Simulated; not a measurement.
# Simulated STM of CrSi2P4, 2 layers, AA', part 2 of 3

What would an STM show on CrSi2P4, 2 layers, AA' at several biases?

Plane-wave DFT, PBE-D4, built-in PAW (the session's first sound run).

So far. Step 2 (Relaxing the slab): The lattice constant a goes from 3.480 to 3.364 Å.

**3. Images and spectra**

This step: plane-wave DFT, PBE-D4, built-in PAW; Tersoff-Hamann images.

In the Tersoff-Hamann model the current follows the density of the states between the Fermi level and the bias, at the tip's place. That density is a faint tail, so the mesh is dense, empty bands are added and converged tightly, and narrow windows give the spectrum.

The cell differs from the one that the last finished run ended in (c 68.404 → 38.507 Å).

input.yaml reads:

```yaml
crystal:
  lattice:
    - [3.3643169399, 0.0, 0.0]
    - [-1.6821584699, 2.9135839363, 0.0]
    - [0.0, 0.0, 38.5067059566]
  atoms:
    - { symbol: P, position: [0.0, 0.0, 0.220740772] }
    - { symbol: Si, position: [0.3333333333, 0.6666666667, 0.2484746384] }
    - { symbol: P, position: [0.3333333333, 0.6666666667, 0.3067824309] }
    - { symbol: Cr, position: [0.0, 0.0, 0.3408618601] }
    - { symbol: P, position: [0.3333333333, 0.6666666667, 0.374926352] }
    - { symbol: Si, position: [0.3333333333, 0.6666666667, 0.4331913663] }
    - { symbol: P, position: [0.0, 0.0, 0.4609226367] }
    - { symbol: P, position: [0.3333333333, 0.6666666667, 0.5390773739] }
    - { symbol: Si, position: [0.0, 0.0, 0.5668086443] }
    - { symbol: P, position: [0.0, 0.0, 0.6250736606] }
    - { symbol: Cr, position: [0.3333333333, 0.6666666667, 0.6591381474] }
    - { symbol: P, position: [0.0, 0.0, 0.693217573] }
    - { symbol: Si, position: [0.0, 0.0, 0.7515253656] }
    - { symbol: P, position: [0.3333333333, 0.6666666667, 0.779259228] }
kpoints:
  mp_grid: { grid: [18, 18, 1] }
hamiltonian:
  xc: pbe
  dispersion: d4
scf:
  occupations: { method: fermi_dirac, width: 0.05 }
  convergence: { dr2_threshold: 1.0e-09 }
  n_extra_bands: 22
efield:
  axis: 3
  dipole_correction: true
  ramp_position: 0.97
  ramp_width: 0.06
output:
  band_densities:
    - { e_range: [-1.0, 0] }
    - { e_range: [-1.5, 0] }
    - { e_range: [-2.5, 0] }
    - { e_range: [0, 1.0] }
    - { e_range: [0, 1.5] }
    - { e_range: [0, 2.5] }
    - { e_range: [-3.0, -2.8] }
    - { e_range: [-2.8, -2.6] }
    - { e_range: [-2.6, -2.4] }
    - { e_range: [-2.4, -2.2] }
    - { e_range: [-2.2, -2.0] }
    - { e_range: [-2.0, -1.8] }
    - { e_range: [-1.8, -1.6] }
    - { e_range: [-1.6, -1.4] }
    - { e_range: [-1.4, -1.2] }
    - { e_range: [-1.2, -1.0] }
    - { e_range: [-1.0, -0.8] }
    - { e_range: [-0.8, -0.6] }
    - { e_range: [-0.6, -0.4] }
    - { e_range: [-0.4, -0.2] }
    - { e_range: [-0.2, 0.0] }
    - { e_range: [0.0, 0.2] }
    - { e_range: [0.2, 0.4] }
    - { e_range: [0.4, 0.6] }
    - { e_range: [0.6, 0.8] }
    - { e_range: [0.8, 1.0] }
    - { e_range: [1.0, 1.2] }
    - { e_range: [1.2, 1.4] }
    - { e_range: [1.4, 1.6] }
    - { e_range: [1.6, 1.8] }
    - { e_range: [1.8, 2.0] }
    - { e_range: [2.0, 2.2] }
    - { e_range: [2.2, 2.4] }
    - { e_range: [2.4, 2.6] }
    - { e_range: [2.6, 2.8] }
    - { e_range: [2.8, 3.0] }
  band_residual_tolerance: 0.0001
  dos: { projected: true, e_range: [-5, 4] }
  write_potential: true
  write_density: true
  volumetric_format: npy
```

The run is started by

```
> dft run input.yaml --threads 4 --pin off --max-ram 6144MiB --backend cpu --events-out ev --progress --plain --runs-dir out
```

Numbers of over 12 decimals in the logs are rounded to 6 here.

The log of the run:

```text
[...]
Crystal: 14 atoms, lattice volume = 377.451 Å³
Basis set: ecut = 420 eV, 7449 PW (Γ)
Bands: 64, of which v1, the nominal top of the filled ones, is band 42 counted from 1 (41 counted from 0)
Symmetry: 6 space group operations
k-points: 37 of 324 (time reversal used)
[...]
SCF iter   1: F=—  HF=-15352.876421 eV  |F-HF|=—  |Δ(HF+E_count)|=         —  Δρ=4.55e-3  dr2=1.19e-1  ethr=1.77e-3  p=-0.000 e·Å  D=-6.20e-9 V/Å  ΔV_dip=0.00 eV  dr2_dipole=1.30e-7  V_vac-E_F(+/−)=4.74/4.74 eV  ⟨swp⟩=9.4  Hψ=14154  notcnv=0  defer=165
efield: sawtooth ramp at fractional position 0.9700 (set: `efield.ramp_position`, or a place that a band, a saddle search or an elastic batch's reference lends), width 0.0600; the density the first Hamiltonian is built on has a dipole p = -0.000 e·Å; the dipole correction subtracts the counter field D = -6.20e-9 V/Å, which shifts the + side's vacuum level by +0.00 eV against the − side's; the planar-averaged density in the ramp window peaks in size at 4.6e-6 e/Å³
[...]
SCF iter   2: F=—  HF=-15353.024749 eV  |F-HF|=—  |Δ(HF+E_count)|=   1.48e-1  Δρ=8.07e-3  dr2=2.01e0  ethr=1.42e-4  p=-0.000 e·Å  D=-1.47e-4 V/Å  ΔV_dip=0.01 eV  dr2_dipole=1.41e-5  V_vac-E_F(+/−)=6.21/6.20 eV  ⟨swp⟩=3.1  Hψ=4945  notcnv=0  defer=460
[...]
SCF iter  17: F=-15352.862649 eV  HF=-15352.862649 eV  |F-HF|=2.42e-10  |Δ(HF+E_count)|=  2.91e-10  Δρ=2.27e-7  dr2=2.70e-10  ethr=1.19e-12  p=0.000 e·Å  D=4.67e-7 V/Å  ΔV_dip=-0.00 eV  dr2_dipole=3.14e-11  V_vac-E_F(+/−)=5.10/5.10 eV  ⟨swp⟩=17.2  Hψ=14028  notcnv=0
SCF 1 converged in 17 iterations: F = -15352.862649 eV  dr2 = 2.70e-10
[...]
SCF converged after 17 iterations
Free energy (F): -15352.862649 eV
[...]
Internal energy: -15352.858517 eV  (E = F + TS)
E sigma→0 (E₀):  -15352.860583 eV
Entropy (-TS):   -0.004131 eV (-0.295 meV/atom)
Fermi energy:    3.651650 eV
Dipole field:    D = -0.000005 V/Å  (p = -0.000010 e·Å, saw-weighted, corrected)
Work function:   Φ+ = 5.1007 eV   Φ− = 5.1005 eV
Levels:          The Fermi level and band energies are counted from a zero that moves with the ramp; work functions are not
[...]
--- Band table (eV; the first three rows and the last of 37) ---
  k-point 0: bands = [... 38 lower, 3.0027, 3.0027, 3.2427, 3.5921, 6.1964, 6.1964, 6.2013, 6.2013, ... 18 higher]
  k-point 1: bands = [... 38 lower, 2.8889, 2.9089, 3.2673, 3.5708, 6.0382, 6.0654, 6.1768, 6.2141, ... 18 higher]
  k-point 2: bands = [... 38 lower, 2.6780, 2.8468, 3.2484, 3.4741, 5.6710, 5.7336, 5.7502, 5.8703, ... 18 higher]
  k-point 36: bands = [... 38 lower, 2.3521, 2.3521, 3.2125, 3.2234, 3.7489, 3.7489, 4.4807, 4.5433, ... 18 higher]
--- Band densities, each state counted as filled ---
  window                                       electrons  max residual (eV)  cut levels
  e_range: [-1, 0]                              4.240741             2.9e-6           0
  e_range: [-1.5, 0]                            8.179012             2.9e-6           0
  e_range: [-2.5, 0]                           20.728395             3.9e-6           0
  e_range: [0, 1]                               4.654321             3.7e-5           0
  e_range: [0, 1.5]                             7.370370             4.5e-5           0
  e_range: [0, 2.5]                            16.493827             4.6e-5           0
  e_range: [-3, -2.8]                           1.728395             3.6e-6           0
  e_range: [-2.8, -2.6]                         2.259259             3.4e-6           0
  e_range: [-2.6, -2.4]                         2.339506             3.4e-6           0
  e_range: [-2.4, -2.2]                         2.685185             3.4e-6           0
  e_range: [-2.2, -2]                           1.944444             2.4e-6           0
  e_range: [-2, -1.8]                           2.969136             3.6e-6           0
  e_range: [-1.8, -1.6]                         2.703704             3.9e-6           0
  e_range: [-1.6, -1.4]                         2.006173             2.6e-6           0
  e_range: [-1.4, -1.2]                         1.586420             2.5e-6           0
  e_range: [-1.2, -1]                           1.092593             2.4e-6           0
  e_range: [-1, -0.8]                           2.043210             2.9e-6           0
  e_range: [-0.8, -0.6]                         1.197531             2.8e-6           0
  e_range: [-0.6, -0.4]                         0.697531             2.8e-6           0
  e_range: [-0.4, -0.2]                         0.185185             2.9e-6           0
  e_range: [-0.2, 0]                            0.117284             1.8e-6           0
  e_range: [0, 0.2]                             0.172840             6.5e-6           0
  e_range: [0.2, 0.4]                           0.444444             5.9e-6           0
  e_range: [0.4, 0.6]                           0.888889             7.3e-6           0
  e_range: [0.6, 0.8]                           1.925926             9.5e-6           0
  e_range: [0.8, 1]                             1.222222             3.7e-5           0
  e_range: [1, 1.2]                             1.197531             3.4e-5           0
  e_range: [1.2, 1.4]                           1.000000             3.3e-5           0
  e_range: [1.4, 1.6]                           1.592593             4.5e-5           0
  e_range: [1.6, 1.8]                           1.753086             4.1e-5           0
  e_range: [1.8, 2]                             2.018519             4.5e-5           0
  e_range: [2, 2.2]                             1.666667             4.6e-5           0
  e_range: [2.2, 2.4]                           1.981481             4.1e-5           0
  e_range: [2.4, 2.6]                           1.543210             2.8e-5           0
  e_range: [2.6, 2.8]                           1.839506             3.3e-5           0
  e_range: [2.8, 3]                             2.524691             3.5e-5           0
```

The job ended after 53 s (4 threads of Arm Neoverse V1, shared host; peak memory 1.4 GiB; 3.4 min of CPU time).

Reading the cycles: dr2 is the Hartree energy of the density residual (eV), the measure of convergence; HF is the Harris–Foulkes estimate of the energy, which meets the free energy F at convergence.

Numbers from this step:

```yaml
energy_at_zero_smearing: -15352.8606 eV
dipole_along_the_normal: -1.05e-5 e·Å
decay_constant_at_minus_1_v: 1.220 Å⁻¹
decay_constant_at_minus_1p5_v: 1.287 Å⁻¹
decay_constant_at_minus_2p5_v: 1.398 Å⁻¹
decay_constant_at_plus_1_v: 1.361 Å⁻¹
decay_constant_at_plus_1p5_v: 1.163 Å⁻¹
decay_constant_at_plus_2p5_v: 1.058 Å⁻¹
```

Tip height over the top atom over a1 and a2. Constant current at the density 1.840e-05 e/Å^3, sample bias +1.5 V.

Values in Å, 12 rows by 16 columns, each cell a mean:
```
3.43 3.44 3.46 3.48 3.50 3.52 3.53 3.54 3.54 3.53 3.51 3.50 3.47 3.46 3.44 3.43
3.45 3.47 3.49 3.51 3.54 3.55 3.56 3.56 3.55 3.54 3.52 3.50 3.47 3.46 3.44 3.44
3.48 3.50 3.52 3.54 3.56 3.57 3.58 3.57 3.56 3.55 3.52 3.50 3.47 3.46 3.45 3.46
3.50 3.52 3.55 3.56 3.58 3.58 3.58 3.58 3.56 3.54 3.51 3.49 3.47 3.46 3.47 3.48
3.52 3.54 3.56 3.57 3.58 3.58 3.58 3.56 3.54 3.52 3.50 3.48 3.47 3.47 3.48 3.49
3.52 3.54 3.56 3.57 3.57 3.57 3.56 3.54 3.52 3.50 3.48 3.47 3.47 3.47 3.49 3.50
3.52 3.53 3.54 3.55 3.55 3.54 3.53 3.52 3.50 3.48 3.47 3.47 3.47 3.47 3.49 3.50
3.51 3.51 3.52 3.52 3.52 3.51 3.50 3.49 3.48 3.47 3.46 3.46 3.47 3.47 3.48 3.49
3.48 3.49 3.49 3.49 3.48 3.48 3.48 3.47 3.47 3.46 3.46 3.46 3.47 3.47 3.48 3.48
3.46 3.46 3.46 3.46 3.46 3.46 3.47 3.47 3.47 3.47 3.47 3.47 3.47 3.47 3.46 3.46
3.44 3.44 3.44 3.45 3.46 3.47 3.48 3.48 3.49 3.49 3.49 3.48 3.47 3.46 3.45 3.44
3.43 3.43 3.44 3.46 3.47 3.49 3.50 3.51 3.51 3.51 3.50 3.49 3.47 3.46 3.44 3.43
```
Columns: a1 from 0 to 0.958; rows upwards: a2 from 0 to 0.958.

Tip height over the top atom over a1 and a2. Constant current at the density 2.422e-05 e/Å^3, sample bias -1.5 V.

Ten even steps from '0' (3.41 Å) to '9' (3.62 Å):
```
000123345566665543321000
001234556677766554321000
012345667788776654321000
123456778888877654321000
234567889999887654321111
235678899999887653221112
345678999999876543211112
456789999999876543211123
456789999998765432111123
567889999988765322111223
567889999887654321111234
567788888776543211011234
566778877665432100001234
556677766554321000001234
455666655433210000001233
445555544322100000001223
334444333221100000011223
233333222111000000011122
222222211111100001111112
111111111111111111111111
000001111122222222111110
000001112223333322211100
000001223334444333221000
000012234455555443221000
```
Columns: a1 from 0 to 0.958; rows upwards: a2 from 0 to 0.958.

Tip height over the top atom over a1 and a2. Constant current at the density 1.317e-05 e/Å^3, sample bias -1 V.

Ten even steps from '_' (3.45 Å) to '@' (3.58 Å):
```
______..::::--==++++++****++++++==--::::..______
____..::----==++**************++==----::..______
__..::--==++++**############**++++==--::..______
..::--==++****##%%%%%%%%%%##****++==--::..______
::::--++**####%%%%@@@@%%%%####**++--::::........
::--==++**##%%@@@@@@@@@@%%##**++==--::..........
--==++**##%%@@@@@@@@@@@@%%##**++==--::........::
--++**##%%%%@@@@@@@@@@%%%%##**++--::::......::::
==++**##%%@@@@@@@@@@@@%%##**++==--::........::--
==++**##%%@@@@@@@@@@%%##**++==--::..........::--
++****##%%%%@@@@%%%%##****++--::::........::::--
++****##%%%%%%%%%%##****++==--::..______..::--==
++++**############**++++==--::..________..::--==
==++******##******++==----::..__________..::----
==++++++****++++++==--::::..____________..::::--
--====++++++====----::::..______________..::::--
------====------::::....________________....::::
::::------::::::::......______________......::::
::::::::::::............____________............
................................................
__________............::::::::::::............__
__________......::::::::------::::::::......____
__________....::::------====------::::....______
________..::::----====++++++====----::::..______
```
Columns: a1 from 0 to 0.958; rows upwards: a2 from 0 to 0.958.

Tip height over the top atom over a1 and a2. Constant current at the density 5.425e-05 e/Å^3, sample bias -2.5 V.

Ten even steps from '_' (3.36 Å) to '@' (3.65 Å):
```
____....::--==++++************++++==--::....____
__....::--==++****##########****++==--::....____
....::--==++**####%%%%%%%%####**++==--::....____
..::--==++**##%%%%%%%%%%%%%%##**++==--::........
::--==++**##%%%%@@@@@@@@%%%%##**++==--::........
--==++**##%%%%@@@@@@@@@@%%%%##**++==--::......::
==++**##%%%%@@@@@@@@@@@@%%%%##**++==--::....::--
==++**##%%@@@@@@@@@@@@@@%%##**++==--::::..::::--
++**##%%%%@@@@@@@@@@@@%%%%##**++==--::::::::--==
++**##%%%%@@@@@@@@@@%%%%##**++==--::::..::::--==
++**##%%%%@@@@@@@@%%%%##**++==--::::....::::--==
++**##%%%%%%%%%%%%%%##**++==----::......::----==
++**####%%%%%%%%####**++====--::........::--====
++****##########****++==----::..........::----==
++++************++++==----::....____....::----==
==++++++++++++++====--::::....______....::::--==
================----::::......____......::::----
----------------::::::..................::::::--
::::::::::::::::::::....................::::::::
..................::::::::::::::::::::::........
................::::::::--------::::::::........
________......::::--------==--------::::......__
________....::----================----::....____
______....::--====++++++++++++++====--::....____
```
Columns: a1 from 0 to 0.958; rows upwards: a2 from 0 to 0.958.

Density over a1 and a2. Constant height 3.5 Å over the top atom, sample bias -2.5 V.

Ten even steps from '0' (3.85 × 1e-5 e/Å³) to '9' (8.55 × 1e-5 e/Å³):
```
000112334455554433211000
001123445566655443211000
011234556777765543211000
112345677888776543211000
123456788888876543211001
234567889998876543211011
234578899998875432111111
345678999998765432111112
345788999988754322111122
456788999887654321111123
456788888876543211111123
456778887765432111011123
455677776554321100001123
445566655443211000001123
344555544332110000001123
334444433221100000001122
233333322211100000011122
222222211111000000011111
111111111111100001111111
111111111111111111111111
000000011111111111111000
000000111222222222111000
000001112233333322111000
000011223344444332211000
```
Columns: a1 from 0 to 0.958; rows upwards: a2 from 0 to 0.958.

The local density of states 4 A over the top atom by energy, zero at the Fermi level of the run, which the smearing sets inside the gap; values in e/(Å³ eV):

```csv
energy (eV),mean over the cell,over P (atom 14),over Si (atom 13)
-2.90,2.6e-6,3.3e-6,2.3e-6
-2.70,6.2e-6,7.8e-6,5.3e-6
-2.30,4.7e-6,8.2e-6,2.6e-6
-2.10,3.0e-6,4.3e-6,2.3e-6
-1.70,9.6e-6,1.5e-5,7.0e-6
-1.50,5.3e-6,8.2e-6,3.8e-6
-1.30,5.3e-6,8.0e-6,3.9e-6
-0.90,8.2e-6,9.4e-6,7.7e-6
-0.70,3.8e-6,4.4e-6,3.6e-6
-0.50,4.0e-6,4.6e-6,3.7e-6
-0.10,6.6e-7,7.1e-7,6.3e-7
0.10,6.4e-9,1.0e-8,7.1e-9
0.50,1.0e-7,7.9e-8,5.9e-8
0.70,1.0e-6,9.8e-7,1.0e-6
0.90,2.7e-6,4.0e-6,2.0e-6
1.30,1.1e-5,1.3e-5,1.1e-5
1.50,2.4e-5,2.6e-5,2.2e-5
1.70,5.1e-5,5.6e-5,4.8e-5
2.10,2.6e-5,1.8e-5,2.9e-5
2.30,2.6e-5,2.1e-5,2.8e-5
2.70,2.9e-5,2.4e-5,3.2e-5
2.90,2.7e-5,2.3e-5,3.2e-5
```

States from -1.5 to 0 eV. The planar mean of the window's density by height over the top atom:

```csv
height over the top atom (Å),planar mean of the window's density (e/Å³)
1.50,0.00375
1.75,0.00203
2.00,0.00108
2.25,5.8e-4
2.50,3.1e-4
2.75,1.6e-4
3.00,8.7e-5
3.25,4.6e-5
3.50,2.4e-5
3.75,1.3e-5
4.00,6.7e-6
4.25,3.5e-6
4.50,1.8e-6
4.75,9.7e-7
5.00,5.1e-7
5.25,2.7e-7
5.50,1.4e-7
5.75,7.3e-8
6.00,3.8e-8
6.25,2.0e-8
6.50,1.1e-8
6.75,5.6e-9
7.00,3.0e-9
```

Projected DOS per atom over height of the atomic layer and energy from the Fermi level. Layers: P Si P Cr P Si P P Si P Cr P Si P from below.

Ten even steps from '0' (0.00 states/eV) to '9' (2.56 states/eV), each cell a mean:
```
12111211211121
11011111111011
12232211223221
11232111123211
12242111124221
11252111125211
00141000014100
00191000019100
00060000006000
00010000001000
00020000002000
00090000009000
10141011014101
30353033035303
41473133137414
31353133135313
32222233222223
21223133132212
11111111111111
11122122122111
11222122122211
00101011010100
```
Columns: height of the atomic layer (Å) from 8.5 to 30.0 (not evenly spaced); rows upwards: energy from the Fermi level (eV) from -4.97 to 3.92.

Band density in the ca plane at fractional y = 0.667, with atoms of Si and P and Cr within 0.2 Å of it.

Ten steps, logarithmic in the rise over the least value, from '0' (0.000 Å⁻³) to '9' (0.087 Å⁻³), each cell a mean:
```
00000000000000001234554322234556798655432223
00000000000000001234554321223556899655432123
00000000000000001234455433334556798655443334
00000000000000001123455445555666677666555544
00000000000000000112344446776566555665677654
00000000000000000111233347887434334543788753
00000000000000000111344347777555445554777753
00000000000000001122355445666666666666666654
00000000000000001233455434444566788665544434
```
Columns run along c (16.0 Å, from fractional 0.03 to 0.44 of the cell), rows up along a (3.4 Å). Atoms in or near the plane, at fractional coordinates: Si at (0.25, 0.33), P at (0.31, 0.33), P at (0.37, 0.33), Si at (0.43, 0.33).

Band density in the ca plane at fractional y = 0.667, with atoms of Si and P and Cr within 0.2 Å of it.

Ten steps, logarithmic in the rise over the least value, from '0' (0.00 Å⁻³) to '9' (0.13 Å⁻³), each cell a mean:
```
00000013456666532335667898766433356666664333
00000013456666532234667898665432356666764223
00000012455666543445677888776544456666654345
00000012344566655666787777787766666665543467
00000001223456567777777656777887755654323579
00000001112344468887456435656888754443213689
00000001122455468887676546766888755553223689
00000011234566656777787667887777666665433578
00000012345666654556777787777655556666653356
```
Columns run along c (16.0 Å, from fractional 0.12 to 0.53 of the cell), rows up along a (3.4 Å). Atoms in or near the plane, at fractional coordinates: Si at (0.25, 0.33), P at (0.31, 0.33), P at (0.37, 0.33), Si at (0.43, 0.33).

Band density in the ca plane at fractional y = 0.667, with atoms of Si and P and Cr within 0.2 Å of it.

Values in Å⁻³, 5 rows by 16 columns, each cell a mean:
```
0.00 0.00 0.01 0.07 0.07 0.04 0.02 0.06 0.12 0.10 0.05 0.02 0.05 0.07 0.04 0.01
0.00 0.00 0.01 0.05 0.07 0.05 0.03 0.11 0.12 0.13 0.08 0.03 0.06 0.07 0.03 0.04
0.00 0.00 0.00 0.01 0.05 0.05 0.11 0.14 0.09 0.12 0.13 0.09 0.05 0.03 0.02 0.14
0.00 0.00 0.00 0.01 0.03 0.05 0.14 0.09 0.06 0.08 0.10 0.11 0.03 0.02 0.01 0.18
0.00 0.00 0.01 0.03 0.07 0.06 0.06 0.15 0.12 0.14 0.12 0.05 0.07 0.06 0.03 0.07
```
Columns run along c (16.0 Å, from fractional 0.12 to 0.53 of the cell), rows up along a (3.4 Å). Atoms in or near the plane, at fractional coordinates: Si at (0.25, 0.33), P at (0.31, 0.33), P at (0.37, 0.33), Si at (0.43, 0.33).

Over the biases and setpoints the corrugation runs from 0.020 to 0.28 Å.

(Continued in part 3 of 3.)

[Logs are printed without paths, hosts, clocks, repeated set-up lines and the standing remarks that a program may print on its own settings, such as how far it seeks lower states.]

[Hosts, paths, dates, database ids (printed as entryN), source tags and the programs' standing remarks are cut or masked in the printed files.]
